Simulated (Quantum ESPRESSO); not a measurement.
## Yb: which magnetic order is lowest

Does Yb prefer parallel or opposed moments, or none?

Calculated with Quantum ESPRESSO 7.5; PBE with U = 6 eV on Yb f (atomic projectors); plane waves with SSSP 1.3 efficiency PBE potentials, no spin-orbit coupling.

### 1. Starting point

The structure is cubic, space group Fm-3m (No. 225). Conventional cell: a = 5.486 Å, b = 5.486 Å, c = 5.486 Å, α = 90.00°, β = 90.00°, γ = 90.00°. Yb has 12 Yb at 3.88 Å nearest.

The cell comes from the Crystallography Open Database.

### 2. Run 1, typed as ferro +

The signs are those of the starting moments on the seeded atoms, the atoms that are given a moment.

pw.in

```
&CONTROL
  calculation = 'scf'
  prefix = 'pwscf'
  outdir = './tmp'
  pseudo_dir = './pseudo'
  disk_io = 'nowf'
/
&SYSTEM
  ibrav = 0
  nat = 1
  ntyp = 1
  ecutwfc = 50
  ecutrho = 400
  nbnd = 19
  occupations = 'smearing'
  smearing = 'fd'
  degauss = 0.00367493
  nspin = 2
  starting_magnetization(1) = 0.0417
/
&ELECTRONS
  conv_thr = 2d-09
  electron_maxstep = 150
  mixing_beta = 0.3
/
ATOMIC_SPECIES
Yb    173.0540 Yb.paw.z_24.atompaw.wentzcovitch.v1.2.upf
CELL_PARAMETERS angstrom
   0.0000000000    2.7431000000    2.7431000000
   2.7431000000    0.0000000000    2.7431000000
   2.7431000000    2.7431000000    0.0000000000
ATOMIC_POSITIONS crystal
Yb      0.0000000000    0.0000000000    0.0000000000
K_POINTS automatic
8 8 8 0 0 0
HUBBARD {atomic}
U Yb-4f 6.0000
```

The run is started by

```console
$ OMP_NUM_THREADS=1 mpirun -n 2 pw.x -nk 2 -in pw.in > pw.out
```

The program printed:

```text
Program PWSCF v.7.5 starts

     file Yb.paw.z_24.atompaw.wentzcovitch.v1.2.upf: wavefunction(s)  6S 0P 5D 0D 4F 0F renormalized
     Message from routine setup:
     using ibrav=0 with symmetry is DISCOURAGED, use correct ibrav instead

     K-points division:     npool     =       2
     Subspace diagonalization in iterative solution of the eigenvalue problem:

     G-vector sticks info
     --------------------
     sticks:   dense  smooth     PW     G-vecs:    dense   smooth      PW
     Sum        1483     745    223                37509    13371    2229

     Using Slab Decomposition

     bravais-lattice index     =            0
     lattice parameter (alat)  =       7.3309  a.u.
     unit-cell volume          =     278.5810 (a.u.)^3
     number of atoms/cell      =            1
     number of atomic types    =            1
     number of electrons       =        24.00
     number of Kohn-Sham states=           19
     kinetic-energy cutoff     =      50.0000  Ry
     charge density cutoff     =     400.0000  Ry
     scf convergence threshold =      2.0E-09
     mixing beta               =       0.3000
     number of iterations used =            8  plain     mixing
     Exchange-correlation= SLA PW PBX PBC
                           (   1   4   3   4   0   0   0)
     Hubbard projectors: atomic
     Hubbard parameters of DFT+U (Dudarev formulation) in eV:
     U(Yb-4f) =  6.0000

     Internal variables: lda_plus_u =T, lda_plus_u_kind = 0

     Internal variables: orbital_resolved =F, hub_pot_fix =F, apply_U = F

     celldm(1)=   7.330870  celldm(2)=   0.000000  celldm(3)=   0.000000
     celldm(4)=   0.000000  celldm(5)=   0.000000  celldm(6)=   0.000000

     crystal axes: (cart. coord. in units of alat)
               a(1) = (   0.000000   0.707107   0.707107 )
               a(2) = (   0.707107   0.000000   0.707107 )
               a(3) = (   0.707107   0.707107   0.000000 )

     reciprocal axes: (cart. coord. in units 2 pi/alat)
               b(1) = ( -0.707107  0.707107  0.707107 )
               b(2) = (  0.707107 -0.707107  0.707107 )
               b(3) = (  0.707107  0.707107 -0.707107 )

     PseudoPot. # 1 for Yb read from file:
     Yb.paw.z_24.atompaw.wentzcovitch.v1.2.upf
     Pseudo is Projector augmented-wave + core cor, Zval = 24.0
     Generated using ATOMPAW code
     Shape of augmentation charge: BESSEL
     Using radial grid of 1117 points,  8 beta functions with:
                l(1) =   0
                l(2) =   0
                l(3) =   1
                l(4) =   1
                l(5) =   2
                l(6) =   2
                l(7) =   3
                l(8) =   3
     Q(r) pseudized with 0 coefficients

     atomic species   valence    mass     pseudopotential
     Yb               24.00   173.05400     Yb( 1.00)

     Starting magnetic structure
     atomic species   magnetization
     Yb              0.042

     48 Sym. Ops., with inversion, found

   Cartesian axes

     site n.     atom                  positions (alat units)
         1        Yb     tau(   1) = (   0.0000000   0.0000000   0.0000000  )

     number of k points=    29  Fermi-Dirac smearing, width (Ry)=  0.0037
                       cart. coord. in units 2pi/alat
        k(    1) = (   0.0000000   0.0000000   0.0000000), wk =   0.0019531
        k(    2) = (   0.0883883   0.0883883  -0.0883883), wk =   0.0156250
        k(    3) = (   0.1767767   0.1767767  -0.1767767), wk =   0.0156250
        k(    4) = (   0.2651650   0.2651650  -0.2651650), wk =   0.0156250
        k(    5) = (  -0.3535534  -0.3535534   0.3535534), wk =   0.0078125
        [... 24 further k-points ...]

     Dense  grid:    37509 G-vectors     FFT dimensions: (  48,  48,  48)

     Smooth grid:    13371 G-vectors     FFT dimensions: (  36,  36,  36)

     Generating pointlists ...
     new r_m :   0.4125 (alat units)  3.0240 (a.u.) for type    1

     Initial potential from superposition of free atoms

     starting charge      23.9960, renormalised to      24.0000

     STARTING HUBBARD OCCUPATIONS:

     =================== HUBBARD OCCUPATIONS ===================
     ------------------------ ATOM    1 ------------------------
     Tr[ns(  1)] (up, down, total) =   7.00000  6.00000 13.00000
     Atomic magnetic moment for atom   1 =   1.00000
     [... lines left out ...]
     Number of occupied Hubbard levels =   13.0000

     Atomic wfc used for Hubbard projectors are NOT orthogonalized

     Starting wfcs are   32 randomized atomic wfcs
     Checking if some PAW data can be deallocated...

     Self-consistent Calculation

     iteration #  1     ecut=    50.00 Ry     beta= 0.30
     Davidson diagonalization with overlap
     ethr =  1.00E-02,  avg # of iterations =  6.0

     =================== HUBBARD OCCUPATIONS ===================
     ------------------------ ATOM    1 ------------------------
     Tr[ns(  1)] (up, down, total) =   7.01337  7.01301 14.02638
     Atomic magnetic moment for atom   1 =   0.00036
     [... lines left out ...]
     Number of occupied Hubbard levels =   14.0264

     total energy              =   -1010.94756803 Ry
     estimated scf accuracy    <       0.36258007 Ry

     total magnetization       =     0.03 Bohr mag/cell
     absolute magnetization    =     0.03 Bohr mag/cell

     iteration #  2     ecut=    50.00 Ry     beta= 0.30
     Davidson diagonalization with overlap
     ethr =  1.51E-03,  avg # of iterations =  2.0

     total energy              =   -1011.07143046 Ry
     estimated scf accuracy    <       0.01166416 Ry

     total magnetization       =     0.03 Bohr mag/cell
     absolute magnetization    =     0.03 Bohr mag/cell

     iteration #  3     ecut=    50.00 Ry     beta= 0.30
     Davidson diagonalization with overlap
     ethr =  4.86E-05,  avg # of iterations =  6.0

     total energy              =   -1011.07250497 Ry
     estimated scf accuracy    <       0.00561313 Ry

     total magnetization       =     0.02 Bohr mag/cell
     absolute magnetization    =     0.03 Bohr mag/cell

     [... further iterations left out ...]

     iteration # 12     ecut=    50.00 Ry     beta= 0.30
     Davidson diagonalization with overlap
     ethr =  7.94E-10,  avg # of iterations =  3.1

     total energy              =   -1011.07512201 Ry
     estimated scf accuracy    <       0.00000003 Ry

     total magnetization       =     0.00 Bohr mag/cell
     absolute magnetization    =     0.00 Bohr mag/cell

     iteration # 13     ecut=    50.00 Ry     beta= 0.30
     Davidson diagonalization with overlap
     ethr =  1.20E-10,  avg # of iterations =  3.3

     total energy              =   -1011.07512181 Ry
     estimated scf accuracy    <       0.00000044 Ry

     total magnetization       =     0.00 Bohr mag/cell
     absolute magnetization    =     0.00 Bohr mag/cell

     iteration # 14     ecut=    50.00 Ry     beta= 0.30
     Davidson diagonalization with overlap
     ethr =  1.20E-10,  avg # of iterations =  3.3

     total energy              =   -1011.07512190 Ry
     estimated scf accuracy    <       0.00000002 Ry

     total magnetization       =    -0.00 Bohr mag/cell
     absolute magnetization    =     0.00 Bohr mag/cell

     iteration # 15     ecut=    50.00 Ry     beta= 0.30
     Davidson diagonalization with overlap
     ethr =  7.61E-11,  avg # of iterations =  2.1

     Magnetic moment per site  (integrated on atomic sphere of radius R)
     atom   1 (R=0.413)  charge= 22.9275  magn= -0.0000

     End of self-consistent calculation

     =================== HUBBARD OCCUPATIONS ===================
     ------------------------ ATOM    1 ------------------------
     Tr[ns(  1)] (up, down, total) =   6.96551  6.96551 13.93101
     Atomic magnetic moment for atom   1 =   0.00000
     [... lines left out ...]
     Number of occupied Hubbard levels =   13.9310

     [... lines left out ...]
     the Fermi energy is     9.5199 ev

!    total energy              =   -1011.07512190 Ry
     total all-electron energy =     -1011.075122 Ry
     estimated scf accuracy    <          1.6E-10 Ry
     smearing contrib. (-TS)   =      -0.00033985 Ry
     internal energy E=F+TS    =   -1011.07478205 Ry

     The total energy is F=E-TS. E is the sum of the following terms:
     one-electron contribution =    -418.51200728 Ry
     hartree contribution      =     186.13710251 Ry
     xc contribution           =     -38.36911730 Ry
     ewald contribution        =    -254.72892098 Ry
     Hubbard energy            =       0.01513131 Ry
     one-center paw contrib.   =    -485.61697032 Ry

     total magnetization       =    -0.00 Bohr mag/cell
     absolute magnetization    =     0.00 Bohr mag/cell

     convergence has been achieved in  15 iterations

=------------------------------------------------------------------------------=
   JOB DONE.
=------------------------------------------------------------------------------=
```

Wall time 29 s (2 MPI ranks of Intel Xeon 6975P-C (Granite Rapids), shared host); peak memory 0.53 GiB; 59 s of CPU time.

The spin moment in the atom's sphere vanishes on all atoms.

Read from the output:

```yaml
smearing_term_ts: 0.004624 eV
magnetization: 0 μB
absolute_magnetization: 0 μB
final_state: non-magnetic
```

### 3. Run 2, typed as antiferro q=(0,1/2,1/2) +−

This order needs a doubled cell of 2 atoms. The wavevector q is in fractions of the reciprocal vectors of the crystal's primitive cell, as the cells of these inputs are built from it; moments change sign between cells as cos(2π q·R).

pw.in

```
&CONTROL
  calculation = 'scf'
  prefix = 'pwscf'
  outdir = './tmp'
  pseudo_dir = './pseudo'
  disk_io = 'nowf'
/
&SYSTEM
  ibrav = 0
  nat = 2
  ntyp = 2
  ecutwfc = 50
  ecutrho = 400
  nbnd = 32
  occupations = 'smearing'
  smearing = 'fd'
  degauss = 0.00367493
  nspin = 2
  starting_magnetization(1) = 0.0417
  starting_magnetization(2) = -0.0417
/
&ELECTRONS
  conv_thr = 4d-09
  electron_maxstep = 150
  mixing_beta = 0.3
/
ATOMIC_SPECIES
Yb1   173.0540 Yb.paw.z_24.atompaw.wentzcovitch.v1.2.upf
Yb2   173.0540 Yb.paw.z_24.atompaw.wentzcovitch.v1.2.upf
CELL_PARAMETERS angstrom
   0.0000000000    2.7431000000    2.7431000000
   5.4862000000    0.0000000000    5.4862000000
   5.4862000000    2.7431000000    2.7431000000
ATOMIC_POSITIONS crystal
Yb1     0.0000000000    0.0000000000    0.0000000000
Yb2     0.0000000000    0.5000000000    0.0000000000
K_POINTS automatic
8 4 8 0 0 0
HUBBARD {atomic}
U Yb1-4f 6.0000
U Yb2-4f 6.0000
```

The program printed:

```text
[banner, memory and clock lines left out]
Program PWSCF v.7.5 starts

     file Yb.paw.z_24.atompaw.wentzcovitch.v1.2.upf: wavefunction(s)  6S 0P 5D 0D 4F 0F renormalized
     file Yb.paw.z_24.atompaw.wentzcovitch.v1.2.upf: wavefunction(s)  6S 0P 5D 0D 4F 0F renormalized
     Message from routine setup:
     using ibrav=0 with symmetry is DISCOURAGED, use correct ibrav instead

     bravais-lattice index     =            0
     lattice parameter (alat)  =       7.3309  a.u.
     unit-cell volume          =     557.1620 (a.u.)^3
     number of atoms/cell      =            2
     number of atomic types    =            2
     number of electrons       =        48.00
     number of Kohn-Sham states=           32
     kinetic-energy cutoff     =      50.0000  Ry
     charge density cutoff     =     400.0000  Ry
     scf convergence threshold =      4.0E-09
     mixing beta               =       0.3000
     number of iterations used =            8  plain     mixing
     Exchange-correlation= SLA PW PBX PBC
                           (   1   4   3   4   0   0   0)
     Hubbard projectors: atomic
     Hubbard parameters of DFT+U (Dudarev formulation) in eV:
     U(Yb1-4f) =  6.0000
     U(Yb2-4f) =  6.0000

     Internal variables: lda_plus_u =T, lda_plus_u_kind = 0

     Internal variables: orbital_resolved =F, hub_pot_fix =F, apply_U = F

     celldm(1)=   7.330870  celldm(2)=   0.000000  celldm(3)=   0.000000
     celldm(4)=   0.000000  celldm(5)=   0.000000  celldm(6)=   0.000000

     crystal axes: (cart. coord. in units of alat)
               a(1) = (   0.000000   0.707107   0.707107 )
               a(2) = (   1.414214   0.000000   1.414214 )
               a(3) = (   1.414214   0.707107   0.707107 )

     reciprocal axes: (cart. coord. in units 2 pi/alat)
               b(1) = ( -0.707107  0.707107  0.707107 )
               b(2) = ( -0.000000 -0.707107  0.707107 )
               b(3) = (  0.707107  0.707107 -0.707107 )

     PseudoPot. # 1 for Yb read from file:
     Yb.paw.z_24.atompaw.wentzcovitch.v1.2.upf
     Pseudo is Projector augmented-wave + core cor, Zval = 24.0

     PseudoPot. # 2 for Yb read from file:
     Yb.paw.z_24.atompaw.wentzcovitch.v1.2.upf
     Pseudo is Projector augmented-wave + core cor, Zval = 24.0

     atomic species   valence    mass     pseudopotential
     Yb1              24.00   173.05400     Yb( 1.00)
     Yb2              24.00   173.05400     Yb( 1.00)

     Starting magnetic structure
     atomic species   magnetization
     Yb1             0.042
     Yb2            -0.042

     16 Sym. Ops., with inversion, found

   Cartesian axes

     site n.     atom                  positions (alat units)
         1        Yb1    tau(   1) = (   0.0000000   0.0000000   0.0000000  )
         2        Yb2    tau(   2) = (   0.7071068   0.0000000   0.7071068  )

     number of k points=    39  Fermi-Dirac smearing, width (Ry)=  0.0037
                       cart. coord. in units 2pi/alat
        k(    1) = (   0.0000000   0.0000000   0.0000000), wk =   0.0039062
        k(    2) = (   0.0883883   0.0883883  -0.0883883), wk =   0.0312500
        k(    3) = (   0.1767767   0.1767767  -0.1767767), wk =   0.0312500
        k(    4) = (   0.2651650   0.2651650  -0.2651650), wk =   0.0312500
        k(    5) = (  -0.3535534  -0.3535534   0.3535534), wk =   0.0078125
        [... 34 further k-points ...]

     Dense  grid:    75191 G-vectors     FFT dimensions: (  48,  96,  81)

     Smooth grid:    26571 G-vectors     FFT dimensions: (  36,  72,  60)

     Generating pointlists ...
     new r_m :   0.4125 (alat units)  3.0240 (a.u.) for type    1
     new r_m :   0.4125 (alat units)  3.0240 (a.u.) for type    2

     Initial potential from superposition of free atoms

     starting charge      47.9920, renormalised to      48.0000

     STARTING HUBBARD OCCUPATIONS:

     =================== HUBBARD OCCUPATIONS ===================
     ------------------------ ATOM    1 ------------------------
     Tr[ns(  1)] (up, down, total) =   7.00000  6.00000 13.00000
     Atomic magnetic moment for atom   1 =   1.00000
     [... lines left out ...]
     ------------------------ ATOM    2 ------------------------
     Tr[ns(  2)] (up, down, total) =   6.00000  7.00000 13.00000
     Atomic magnetic moment for atom   2 =  -1.00000
     [... lines left out ...]
     Number of occupied Hubbard levels =   26.0000

     Atomic wfc used for Hubbard projectors are NOT orthogonalized

     Starting wfcs are   64 randomized atomic wfcs
     Checking if some PAW data can be deallocated...

     Self-consistent Calculation

     iteration #  1     ecut=    50.00 Ry     beta= 0.30
     Davidson diagonalization with overlap
     ethr =  1.00E-02,  avg # of iterations =  2.8

     =================== HUBBARD OCCUPATIONS ===================
     ------------------------ ATOM    1 ------------------------
     Tr[ns(  1)] (up, down, total) =   7.01340  7.01302 14.02643
     Atomic magnetic moment for atom   1 =   0.00038
     [... lines left out ...]
     ------------------------ ATOM    2 ------------------------
     Tr[ns(  2)] (up, down, total) =   7.01268  7.01326 14.02594
     Atomic magnetic moment for atom   2 =  -0.00058
     [... lines left out ...]
     Number of occupied Hubbard levels =   28.0524

     total energy              =   -2021.89046852 Ry
     estimated scf accuracy    <       0.71541611 Ry

     total magnetization       =    -0.00 Bohr mag/cell
     absolute magnetization    =     0.08 Bohr mag/cell

     iteration #  2     ecut=    50.00 Ry     beta= 0.30
     Davidson diagonalization with overlap
     ethr =  1.49E-03,  avg # of iterations =  2.3

     total energy              =   -2022.13931736 Ry
     estimated scf accuracy    <       0.02426090 Ry

     total magnetization       =    -0.00 Bohr mag/cell
     absolute magnetization    =     0.08 Bohr mag/cell

     [... further iterations left out ...]

     iteration # 12     ecut=    50.00 Ry     beta= 0.30
     Davidson diagonalization with overlap
     ethr =  7.53E-11,  avg # of iterations =  4.5

     total energy              =   -2022.15024378 Ry
     estimated scf accuracy    <       0.00000006 Ry

     total magnetization       =     0.00 Bohr mag/cell
     absolute magnetization    =     0.00 Bohr mag/cell

     iteration # 13     ecut=    50.00 Ry     beta= 0.30
     Davidson diagonalization with overlap
     ethr =  7.53E-11,  avg # of iterations =  2.4

     Magnetic moment per site  (integrated on atomic sphere of radius R)
     atom   1 (R=0.412)  charge= 22.9275  magn=  0.0000
     atom   2 (R=0.412)  charge= 22.9275  magn= -0.0000

     End of self-consistent calculation

     =================== HUBBARD OCCUPATIONS ===================
     ------------------------ ATOM    1 ------------------------
     Tr[ns(  1)] (up, down, total) =   6.96552  6.96552 13.93103
     Atomic magnetic moment for atom   1 =  -0.00000
     [... lines left out ...]
     ------------------------ ATOM    2 ------------------------
     Tr[ns(  2)] (up, down, total) =   6.96552  6.96552 13.93104
     Atomic magnetic moment for atom   2 =   0.00000
     [... lines left out ...]
     Number of occupied Hubbard levels =   27.8621

     [... lines left out ...]
     the Fermi energy is     9.5199 ev

!    total energy              =   -2022.15024380 Ry
     total all-electron energy =     -2022.150244 Ry
     estimated scf accuracy    <          2.3E-09 Ry
     smearing contrib. (-TS)   =      -0.00067970 Ry
     internal energy E=F+TS    =   -2022.14956409 Ry

     The total energy is F=E-TS. E is the sum of the following terms:
     one-electron contribution =    -837.02730487 Ry
     hartree contribution      =     372.27648071 Ry
     xc contribution           =     -76.73845703 Ry
     ewald contribution        =    -509.45784195 Ry
     Hubbard energy            =       0.03025178 Ry
     one-center paw contrib.   =    -971.23269272 Ry

     total magnetization       =     0.00 Bohr mag/cell
     absolute magnetization    =     0.00 Bohr mag/cell

     convergence has been achieved in  13 iterations
```

It took 2.3 min on 2 MPI ranks; peak memory 1.1 GiB.

The spin moment in the atom's sphere vanishes on all atoms.

Numbers from this step:

- smearing term TS: 0.009248 eV
- magnetization: 0 μB
- absolute magnetization: 0 μB
- final state: non-magnetic

[end of part 1 of 2]

[Logs and program files are shortened in this print: banners, set-up blocks, solver, clock and traceback lines can be left out without a mark of their own.]

[Logs are printed without paths, hosts, clocks, repeated set-up lines and the standing remarks that a program may print on its own settings, such as how far it seeks lower states.]

[Hosts, paths, dates, database ids (printed as entryN), source tags and the programs' standing remarks are cut or masked in the printed files.]

[Where a cell is said to come from a database of computed structures, the database is the Materials Project.]
